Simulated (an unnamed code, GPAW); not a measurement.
## Geometry or basis: what sets the conductance of H2 in line between two Na chains

Wanted: T(E) of H2 in line between two Na chains at a relaxed geometry in two programs, beside the unrelaxed structure.

Calculated with GPAW 26.7.0 and the unnamed code; unnamed-code plane waves; relaxation of the junction with the lead ends held, in the first sound run; inputs show where later runs differ.

## Step 1: Set-up

The cell holds 16 atoms: 14 Na and 2 H. Cell: a = 9.000 Å, b = 9.000 Å, c = 47.341 Å, α = 90.0°, β = 90.0°, γ = 90.0°. Regions: left lead, 7 atoms (7 Na); channel, 2 atoms (2 H); right lead, 7 atoms (7 Na). Vacuum lies along a and b. The structure is stacked along c, and the current runs across the ab planes.

## Step 2: Relaxation

Transmission follows bond lengths closely, so the atoms between the held lead ends are relaxed first, from a slightly shaken start that lets symmetry break.

Contents of input.yaml:

```yaml
crystal:
  lattice:
    - [9.0, 0.0, 0.0]
    - [0.0, 9.0, 0.0]
    - [0.0, 0.0, 47.3414]
  atoms:
    - { symbol: Na, position: [0.5, 0.5, 0.0348532152] }
    - { symbol: Na, position: [0.5, 0.5, 0.1045596455] }
    - { symbol: Na, position: [0.5, 0.5, 0.1742660758] }
    - { symbol: Na, position: [0.5, 0.5, 0.2439725061] }
    - { symbol: Na, position: [0.5, 0.5, 0.3136789364] }
    - { symbol: Na, position: [0.4980175877, 0.5021026116, 0.384044] }
    - { symbol: Na, position: [0.5034364058, 0.506059487, 0.4528477045] }
    - { symbol: H, position: [0.501813924, 0.4987792611, 0.4901197376] }
    - { symbol: H, position: [0.4976538029, 0.5004538745, 0.5083974018] }
    - { symbol: Na, position: [0.4993617633, 0.5037341669, 0.5472696953] }
    - { symbol: Na, position: [0.5019078122, 0.5011504081, 0.6165035619] }
    - { symbol: Na, position: [0.5, 0.5, 0.6863210636] }
    - { symbol: Na, position: [0.5, 0.5, 0.7560274939] }
    - { symbol: Na, position: [0.5, 0.5, 0.8257339242] }
    - { symbol: Na, position: [0.5, 0.5, 0.8954403545] }
    - { symbol: Na, position: [0.5, 0.5, 0.9651467848] }
kpoints:
  mp_grid: { grid: [1, 1, 2] }
hamiltonian:
  xc: pbe
scf:
  occupations: { method: fermi_dirac, width: 0.1 }
relax:
  f_tol: 0.03
  max_steps: 80
  constraints: [{ sites: [0, 1, 2, 3, 4, 11, 12, 13, 14, 15] }]
```

The run is started by

```
$ dft run input.yaml --threads 4 --pin off --max-ram 8192MiB --backend cpu --events-out ev --progress --plain --runs-dir out
```

Numbers of over 12 decimals in the logs are rounded to 6 here.

Output:

```text
Engine: dft, aarch64-unknown-linux-gnu
Pseudopotentials: kind: paw
Pseudopotential: Na, paw, valence charge 9, recommended cutoff 420 eV (normal), Na.paw
Pseudopotential: H, paw, valence charge 1, recommended cutoff 420 eV (normal), H.paw
Functional definition: PBE
  parameter kappa = 0.804
  parameter beta = 0.066725
  exchange = pbe_x(kappa = kappa, mu = beta*pi^2/3)
  correlation = pbe_c(beta = beta)
Crystal: 16 atoms, lattice volume = 3834.653 Å³
Basis set: ecut = 420 eV, 74787 PW (Γ), exchange–correlation on 128×128×640 points (8 copies of the dense FFT grid, shifted against one another)
Bands: 80, of which v1, the nominal top of the filled ones, is band 64 counted from 1 (63 counted from 0)
Symmetry: 1 space group operations
Space group: P1 (ITA 1), of the structure as read, at distance tolerance 1.6e-4 Å
k-points: 2
Non-local potential: Na, projectors of the file, l = 0: 3, l = 1: 2, l = 2: 1
Non-local potential: H, projectors of the file, l = 0: 2, l = 1: 1
PAW form: soft (Blöchl's): semilocal exchange-correlation on the pseudo side does not see the compensation charge
PAW one-centre angular grid: Na, 110 points (default); XC on 64 Gauss nodes
PAW one-centre angular grid: H, 110 points (default); XC on 64 Gauss nodes
Initial density: superposition of atomic densities (neutral atoms: chi_scale 0, normalization atom), corrected by the library's trained network
Initial wavefunctions: pseudopotential atomic-orbital guess
Functional: x = pbe(κ = 0.804, μ = 0.219515), c = pbe(β = 0.066725)
SCF iter   1: F=—  HF=-20833.148246 eV  |F-HF|=—  |Δ(HF+E_count)|=         —  Δρ=2.10e-3  dr2=8.98e0  ethr=1.77e-3  ⟨swp⟩=21.5  Hψ=994  notcnv=0  defer=1
preconditioner: auto → LDOS  [metal: Δε(μ)=0.176 eV  Ē_g=2.129 eV  σ=0.100 eV  W_gap=0.41  n_scr=218 (ndim 8)  ℏωp=2.2 eV  f_vac=0.664  D(μ)=8.22/eV (n_scr^D=8)  β→1.0]
SCF iter   2: F=—  HF=-20832.689477 eV  |F-HF|=—  |Δ(HF+E_count)|=   4.59e-1  Δρ=1.20e-3  dr2=6.94e-1  ethr=1.77e-3  ⟨swp⟩=7.0  Hψ=315  notcnv=0
SCF iter   3: F=—  HF=-20832.642864 eV  |F-HF|=—  |Δ(HF+E_count)|=   4.66e-2  Δρ=3.06e-4  dr2=1.52e-2  ethr=5.42e-4  ⟨swp⟩=4.5  Hψ=254  notcnv=0
SCF iter   4: F=—  HF=-20832.643258 eV  |F-HF|=—  |Δ(HF+E_count)|=   3.94e-4  Δρ=9.85e-5  dr2=7.87e-4  ethr=1.18e-5  ⟨swp⟩=2.5  Hψ=192  notcnv=0
SCF iter   5: F=—  HF=-20832.644251 eV  |F-HF|=—  |Δ(HF+E_count)|=   9.92e-4  Δρ=4.18e-5  dr2=1.80e-4  ethr=6.15e-7  ⟨swp⟩=2.5  Hψ=308  notcnv=0
SCF iter   6: F=-20832.644291 eV  HF=-20832.644295 eV  |F-HF|=3.64e-6  |Δ(HF+E_count)|=   4.40e-5  Δρ=1.39e-5  dr2=1.30e-5  ethr=1.76e-8  ⟨swp⟩=4.5  Hψ=577  notcnv=0
SCF 1 converged in 6 iterations: F = -20832.644291 eV  dr2 = 1.30e-5
  greatest PAW one-centre occupation: 0.999 electrons in one spin orbital (limit 2), on the Na atom at site 6 (counted from 0), in its partial waves of l = 0
relax step   1: F+E_penalty+E_count = -20832.64429090 eV  Δ(F+E_penalty+E_count) = +0.000e0 eV  max|allowed force component| = 2.531e0 eV/Å  Δτ_max = 0.0000 Å  (6 SCF iters, dr2 threshold 2.25e-5 eV, accepted)
Initial density: handed on by an earlier stage of this run
Initial wavefunctions: those handed on with the density
iter 1 solved again at ethr=6.74e-5 eV; its pass at ethr=3.10e-3 eV (dr2=8.63e-2 eV) is discarded
SCF iter   1: F=—  HF=-20833.067802 eV  |F-HF|=—  |Δ(HF+E_count)|=         —  Δρ=8.55e-4  dr2=4.98e-2  ethr=6.74e-5  ⟨swp⟩=1.0  Hψ=515  notcnv=0
preconditioner: auto → LDOS  [metal: Δε(μ)=0.135 eV  Ē_g=2.101 eV  σ=0.100 eV  W_gap=0.33  n_scr=218 (ndim 8)  ℏωp=2.2 eV  f_vac=0.661  D(μ)=8.43/eV (n_scr^D=8)  β→1.0]
SCF iter   2: F=—  HF=-20833.062353 eV  |F-HF|=—  |Δ(HF+E_count)|=   5.45e-3  Δρ=1.27e-4  dr2=1.90e-3  ethr=3.89e-5  ⟨swp⟩=2.5  Hψ=194  notcnv=0
SCF iter   3: F=—  HF=-20833.063370 eV  |F-HF|=—  |Δ(HF+E_count)|=   1.02e-3  Δρ=3.78e-5  dr2=1.72e-4  ethr=1.48e-6  ⟨swp⟩=2.0  Hψ=194  notcnv=0
SCF iter   4: F=-20833.063438 eV  HF=-20833.063451 eV  |F-HF|=1.29e-5  |Δ(HF+E_count)|=   8.04e-5  Δρ=9.93e-6  dr2=3.26e-5  ethr=7.81e-8  ⟨swp⟩=3.0  Hψ=496  notcnv=0
SCF 2 converged in 4 iterations: F = -20833.063438 eV  dr2 = 3.26e-5
relax step   2: F+E_penalty+E_count = -20833.06343798 eV  Δ(F+E_penalty+E_count) = -4.191e-1 eV  max|allowed force component| = 8.965e-1 eV/Å  Δτ_max = 0.1573 Å  (4 SCF iters, dr2 threshold 1.00e-4 eV, accepted)
SCF iter   1: F=—  HF=-20833.235378 eV  |F-HF|=—  |Δ(HF+E_count)|=         —  Δρ=8.27e-4  dr2=1.01e-1  ethr=5.40e-4  ⟨swp⟩=6.5  Hψ=448  notcnv=0  defer=1
preconditioner: auto → LDOS  [metal: Δε(μ)=0.143 eV  Ē_g=2.110 eV  σ=0.100 eV  W_gap=0.34  n_scr=218 (ndim 8)  ℏωp=2.2 eV  f_vac=0.662  D(μ)=8.42/eV (n_scr^D=8)  β→1.0]
SCF iter   2: F=—  HF=-20833.235740 eV  |F-HF|=—  |Δ(HF+E_count)|=   3.62e-4  Δρ=1.56e-4  dr2=2.48e-2  ethr=7.89e-5  ⟨swp⟩=3.5  Hψ=238  notcnv=0  defer=1
SCF iter   3: F=—  HF=-20833.235504 eV  |F-HF|=—  |Δ(HF+E_count)|=   2.36e-4  Δρ=5.21e-5  dr2=1.98e-3  ethr=1.94e-5  ⟨swp⟩=3.0  Hψ=165  notcnv=0  defer=1
SCF iter   4: F=—  HF=-20833.235724 eV  |F-HF|=—  |Δ(HF+E_count)|=   2.20e-4  Δρ=3.35e-5  dr2=4.92e-5  ethr=1.54e-6  ⟨swp⟩=3.0  Hψ=200  notcnv=0  defer=1
SCF iter   5: F=-20833.235713 eV  HF=-20833.235720 eV  |F-HF|=6.23e-6  |Δ(HF+E_count)|=   4.72e-6  Δρ=8.43e-6  dr2=1.03e-5  ethr=3.85e-8  ⟨swp⟩=5.0  Hψ=454  notcnv=0
SCF 3 converged in 5 iterations: F = -20833.235713 eV  dr2 = 1.03e-5
  greatest PAW one-centre occupation: 0.999 electrons in one spin orbital (limit 2), on the Na atom at site 5 (counted from 0), in its partial waves of l = 0
relax step   3: F+E_penalty+E_count = -20833.23571328 eV  Δ(F+E_penalty+E_count) = -1.723e-1 eV  max|allowed force component| = 2.271e-1 eV/Å  Δτ_max = 0.1951 Å  (5 SCF iters, dr2 threshold 5.02e-5 eV, accepted)
[... from here on, the SCF cycles and remarks between the steps are left out ...]
relax step   4: F+E_penalty+E_count = -20833.27305710 eV  Δ(F+E_penalty+E_count) = -3.734e-2 eV  max|allowed force component| = 2.268e-1 eV/Å  Δτ_max = 0.2000 Å  (6 SCF iters, dr2 threshold 3.31e-6 eV, accepted)
relax step   5: F+E_penalty+E_count = -20833.29899446 eV  Δ(F+E_penalty+E_count) = -2.594e-2 eV  max|allowed force component| = 5.615e-2 eV/Å  Δτ_max = 0.1955 Å  (6 SCF iters, dr2 threshold 3.30e-6 eV, accepted)
relax step   6: F+E_penalty+E_count = -20833.33491942 eV  Δ(F+E_penalty+E_count) = -3.592e-2 eV  max|allowed force component| = 6.933e-2 eV/Å  Δτ_max = 0.1951 Å  (7 SCF iters, accepted)
relax step   7: F+E_penalty+E_count = -20833.38434715 eV  Δ(F+E_penalty+E_count) = -4.943e-2 eV  max|allowed force component| = 8.202e-2 eV/Å  Δτ_max = 0.1977 Å  (8 SCF iters, accepted)
relax step   8: F+E_penalty+E_count = -20833.44274584 eV  Δ(F+E_penalty+E_count) = -5.840e-2 eV  max|allowed force component| = 9.145e-2 eV/Å  Δτ_max = 0.1956 Å  (6 SCF iters, dr2 threshold 6.73e-6 eV, accepted)
relax step   9: F+E_penalty+E_count = -20833.50333507 eV  Δ(F+E_penalty+E_count) = -6.059e-2 eV  max|allowed force component| = 7.637e-2 eV/Å  Δτ_max = 0.1943 Å  (6 SCF iters, dr2 threshold 8.36e-6 eV, accepted)
relax step  10: F+E_penalty+E_count = -20833.55107354 eV  Δ(F+E_penalty+E_count) = -4.774e-2 eV  max|allowed force component| = 8.500e-2 eV/Å  Δτ_max = 0.1953 Å  (6 SCF iters, dr2 threshold 4.07e-6 eV, accepted)
relax step  11: F+E_penalty+E_count = -20833.58899810 eV  Δ(F+E_penalty+E_count) = -3.792e-2 eV  max|allowed force component| = 8.725e-2 eV/Å  Δτ_max = 0.1951 Å  (6 SCF iters, dr2 threshold 5.04e-6 eV, accepted)
relax step  12: F+E_penalty+E_count = -20833.62001930 eV  Δ(F+E_penalty+E_count) = -3.102e-2 eV  max|allowed force component| = 8.183e-2 eV/Å  Δτ_max = 0.1936 Å  (6 SCF iters, dr2 threshold 7.61e-6 eV, accepted)
relax step  13: F+E_penalty+E_count = -20833.64582885 eV  Δ(F+E_penalty+E_count) = -2.581e-2 eV  max|allowed force component| = 6.302e-2 eV/Å  Δτ_max = 0.1906 Å  (6 SCF iters, dr2 threshold 5.89e-6 eV, accepted)
relax step  14: F+E_penalty+E_count = -20833.66946669 eV  Δ(F+E_penalty+E_count) = -2.364e-2 eV  max|allowed force component| = 5.474e-2 eV/Å  Δτ_max = 0.1929 Å  (7 SCF iters, dr2 threshold 2.36e-6 eV, accepted)
relax step  15: F+E_penalty+E_count = -20833.69274949 eV  Δ(F+E_penalty+E_count) = -2.328e-2 eV  max|allowed force component| = 8.005e-2 eV/Å  Δτ_max = 0.1938 Å  (7 SCF iters, dr2 threshold 1.78e-6 eV, accepted)
relax step  16: F+E_penalty+E_count = -20833.71485459 eV  Δ(F+E_penalty+E_count) = -2.211e-2 eV  max|allowed force component| = 4.928e-2 eV/Å  Δτ_max = 0.1938 Å  (6 SCF iters, dr2 threshold 4.83e-6 eV, accepted)
relax step  17: F+E_penalty+E_count = -20833.73499073 eV  Δ(F+E_penalty+E_count) = -2.014e-2 eV  max|allowed force component| = 7.251e-2 eV/Å  Δτ_max = 0.1930 Å  (7 SCF iters, dr2 threshold 9.20e-7 eV, accepted)
relax step  18: F+E_penalty+E_count = -20833.75302599 eV  Δ(F+E_penalty+E_count) = -1.804e-2 eV  max|allowed force component| = 8.022e-2 eV/Å  Δτ_max = 0.1929 Å  (6 SCF iters, dr2 threshold 1.99e-6 eV, accepted)
relax step  19: F+E_penalty+E_count = -20833.76865812 eV  Δ(F+E_penalty+E_count) = -1.563e-2 eV  max|allowed force component| = 3.975e-2 eV/Å  Δτ_max = 0.1916 Å  (6 SCF iters, dr2 threshold 6.44e-6 eV, accepted)
relax step  20: F+E_penalty+E_count = -20833.78182192 eV  Δ(F+E_penalty+E_count) = -1.316e-2 eV  max|allowed force component| = 3.044e-2 eV/Å  Δτ_max = 0.1952 Å  (8 SCF iters, accepted)
relax step  21: F+E_penalty+E_count = -20833.79255816 eV  Δ(F+E_penalty+E_count) = -1.074e-2 eV  max|allowed force component| = 2.113e-2 eV/Å  Δτ_max = 0.1960 Å  (7 SCF iters, accepted)
relax step  22: F+E_penalty+E_count = -20833.80089755 eV  Δ(F+E_penalty+E_count) = -8.339e-3 eV  max|allowed force component| = 1.839e-2 eV/Å  Δτ_max = 0.1970 Å  (7 SCF iters, accepted)
relax step  23: F+E_penalty+E_count = -20833.80984526 eV  Δ(F+E_penalty+E_count) = -8.948e-3 eV  max|allowed force component| = 3.598e-2 eV/Å  Δτ_max = 0.1967 Å  (7 SCF iters, accepted)
relax step  24: F+E_penalty+E_count = -20833.81903988 eV  Δ(F+E_penalty+E_count) = -9.195e-3 eV  max|allowed force component| = 1.604e-2 eV/Å  Δτ_max = 0.1928 Å  (6 SCF iters, dr2 threshold 9.81e-7 eV, accepted)
relax step  25: F+E_penalty+E_count = -20833.81903998 eV  Δ(F+E_penalty+E_count) = -1.020e-7 eV  max|allowed force component| = 1.609e-2 eV/Å  Δτ_max = 0.0000 Å  (3 SCF iters, accepted)
relax step  26: F+E_penalty+E_count = -20833.82662507 eV  Δ(F+E_penalty+E_count) = -7.585e-3 eV  max|allowed force component| = 3.414e-2 eV/Å  Δτ_max = 0.1951 Å  (7 SCF iters, accepted)
relax step  27: F+E_penalty+E_count = -20833.82950901 eV  Δ(F+E_penalty+E_count) = -2.884e-3 eV  max|allowed force component| = 3.803e-2 eV/Å  Δτ_max = 0.1949 Å  (5 SCF iters, dr2 threshold 1.17e-6 eV, accepted)
relax step  28: F+E_penalty+E_count = -20833.83109171 eV  Δ(F+E_penalty+E_count) = -1.583e-3 eV  max|allowed force component| = 1.629e-2 eV/Å  Δτ_max = 0.0605 Å  (5 SCF iters, dr2 threshold 1.45e-6 eV, accepted)
iter 1 solved again at ethr=3.37e-10 eV; its pass at ethr=3.10e-3 eV (dr2=4.32e-7 eV) is discarded
SCF iter   1: F=—  HF=-20833.831319 eV  |F-HF|=—  |Δ(HF+E_count)|=         —  Δρ=2.57e-6  dr2=4.32e-7  ethr=3.37e-10  ⟨swp⟩=3.5  Hψ=394  notcnv=0
preconditioner: auto → LDOS  [insulator: Δε(μ)=0.270 eV  Ē_g=1.987 eV  σ=0.100 eV  W_gap=0.59  n_scr=218 (ndim 8)  ℏωp=2.2 eV  f_vac=0.643  D(μ)=7.33/eV (n_scr^D=8)  ε∞_Penn≈2.3  β→1.0]
SCF iter   2: F=—  HF=-20833.831092 eV  |F-HF|=—  |Δ(HF+E_count)|=   2.27e-4  Δρ=1.82e-6  dr2=1.09e-7  ethr=3.37e-10  ⟨swp⟩=2.0  Hψ=298  notcnv=0
SCF iter   3: F=-20833.831092 eV  HF=-20833.831092 eV  |F-HF|=5.02e-9  |Δ(HF+E_count)|=   5.54e-9  Δρ=6.27e-7  dr2=2.50e-8  ethr=7.81e-11  ⟨swp⟩=5.0  Hψ=458  notcnv=0
SCF 29 converged in 3 iterations: F = -20833.831092 eV  dr2 = 2.50e-8
relax step  29: F+E_penalty+E_count = -20833.83109191 eV  Δ(F+E_penalty+E_count) = -1.970e-7 eV  max|allowed force component| = 1.635e-2 eV/Å  Δτ_max = 0.0000 Å  (3 SCF iters, accepted)
SCF converged after 3 iterations
Free energy (F): -20833.831092 eV
Harris-Foulkes:  -20833.831092 eV  (|F-HF|=5.02e-9)
Internal energy: -20833.582052 eV  (E = F + TS)
E sigma→0 (E₀):  -20833.706572 eV
Entropy (-TS):   -0.249039 eV (-15.565 meV/atom)
Fermi energy:    -2.056248 eV
--- Per-component energies (eV) ---
  E_band       = -3945.840940
  E_kinetic    = 1701.296884
  E_local      = -30042.458573  (includes V_loc(G=0)·N_el)
  E_nonlocal   = 1614.146673
  E_hartree    = 12020.654099
  E_xc         = -543.175100
  E_vxc        = -697.301964  (∫ρ·V_xc dr)
  E_paw        = -3686.288198  (= ΣΔE_a)
  E_vpaw       = -562.829295  (= ΣTr[D̂ρ^β])
  E_aug_tail   = -0.002965  (compensation charges beyond the density's cutoff)
  E_ewald      = -1897.754873
  E_smearing   = -0.249039  (= −TS)
  E_closure    = 0.000000  (closes the sum)
  Σ components = -20833.831092   (vs F -20833.831092, Δ=0.00e0)
--- Forces (eV/Å), atoms counted from 1 ---
  atom   1  Na    -0.00000580     0.00000001    -0.01567424
  atom   2  Na     0.00000888    -0.00000337     0.02221704
  atom   3  Na     0.00059119     0.00003497    -0.03874788
  atom   4  Na    -0.00585278     0.00001249     0.06191463
  atom   5  Na     0.00011193    -0.00070118     0.00186731
  atom   6  Na     0.01635133     0.00068881     0.00275439
  atom   7  Na    -0.01124923    -0.00040284    -0.00302401
  atom   8  H      0.00151743    -0.00056503     0.01332971
  atom   9  H     -0.00131806     0.00117477    -0.01373382
  atom  10  Na     0.00894314    -0.00146399    -0.00045426
  atom  11  Na    -0.01619889     0.00246246    -0.00402950
  atom  12  Na     0.00100442    -0.00125386     0.00261388
  atom  13  Na     0.00680356    -0.00005660    -0.06113687
  atom  14  Na    -0.00069690     0.00007693     0.03864190
  atom  15  Na    -0.00000951    -0.00000684    -0.02216801
  atom  16  Na     0.00000664    -0.00000018     0.01566526
  max |Σ_I F_I| component: 3.55e-5 eV/Å
--- Relaxed structure (29 steps of the walk, 29 accepted, 0 SCFs on fresh bases) ---
  F+E_penalty+E_count = -20833.83109191 eV   max|allowed force component| = 1.635e-2 eV/Å
  atoms:
    - { symbol: Na, position: [0.5, 0.5, 0.0348532152] }
    - { symbol: Na, position: [0.5, 0.5, 0.1045596455] }
    - { symbol: Na, position: [0.5, 0.5, 0.1742660758] }
    - { symbol: Na, position: [0.5, 0.5, 0.2439725061] }
    - { symbol: Na, position: [0.5, 0.5, 0.3136789364] }
    - { symbol: Na, position: [0.277225, 0.489751, 0.379944] }
    - { symbol: Na, position: [0.641188, 0.491031, 0.391757] }
    - { symbol: H, position: [0.484073, 0.460679, 0.486676] }
    - { symbol: H, position: [0.495704, 0.457201, 0.502388] }
    - { symbol: Na, position: [0.371432, 0.483644, 0.607815] }
    - { symbol: Na, position: [0.732707, 0.477913, 0.621923] }
    - { symbol: Na, position: [0.5, 0.5, 0.6863210636] }
    - { symbol: Na, position: [0.5, 0.5, 0.7560274939] }
    - { symbol: Na, position: [0.5, 0.5, 0.8257339242] }
    - { symbol: Na, position: [0.5, 0.5, 0.8954403545] }
    - { symbol: Na, position: [0.5, 0.5, 0.9651467848] }
```

Run time: 3.9 min. Hardware: 4 threads of Arm Neoverse V1, shared host; peak memory 3.3 GiB; 14 min of CPU time.

The steps of the relaxation (22 of 29):

```
step  energy less that of the first step (eV)  largest force component (eV/Å)
   1                                   0.0000                          2.5314
   2                                  -0.4191                          0.8965
   4                                  -0.6288                          0.2268
   5                                  -0.6547                          0.0561
   6                                  -0.6906                          0.0693
   8                                  -0.7985                          0.0915
   9                                  -0.8590                          0.0764
  10                                  -0.9068                          0.0850
  12                                  -0.9757                          0.0818
  13                                  -1.0015                          0.0630
  14                                  -1.0252                          0.0547
  16                                  -1.0706                          0.0493
  17                                  -1.0907                          0.0725
  18                                  -1.1087                          0.0802
  20                                  -1.1375                          0.0304
  21                                  -1.1483                          0.0211
  22                                  -1.1566                          0.0184
  24                                  -1.1747                          0.0160
  25                                  -1.1747                          0.0161
  26                                  -1.1823                          0.0341
  28                                  -1.1868                          0.0163
  29                                  -1.1868                          0.0164
```

The atoms that moved most (Å):

```
atom      dx      dy      dz  length
 Na7   1.240  -0.135  -2.892   3.150
Na10  -1.151  -0.181   2.866   3.094
Na11   2.077  -0.209   0.257   2.103
 Na6  -1.987  -0.111  -0.194   2.000
  H9  -0.018  -0.389  -0.285   0.482
  H8  -0.160  -0.343  -0.163   0.412
```

This step gave:

```
free energy         : -20833.8311 eV
smearing term TS    : 0.2490 eV
symmetry operations : 1
```

The relaxation lowered the energy of the cell by 1.19 eV.

(Continued in part 2 of 4.)

[Logs are printed without paths, hosts, clocks, repeated set-up lines and the standing remarks that a program may print on its own settings, such as how far it seeks lower states.]

[Hosts, paths, dates, database ids (printed as entryN), source tags and the programs' standing remarks are cut or masked in the printed files.]
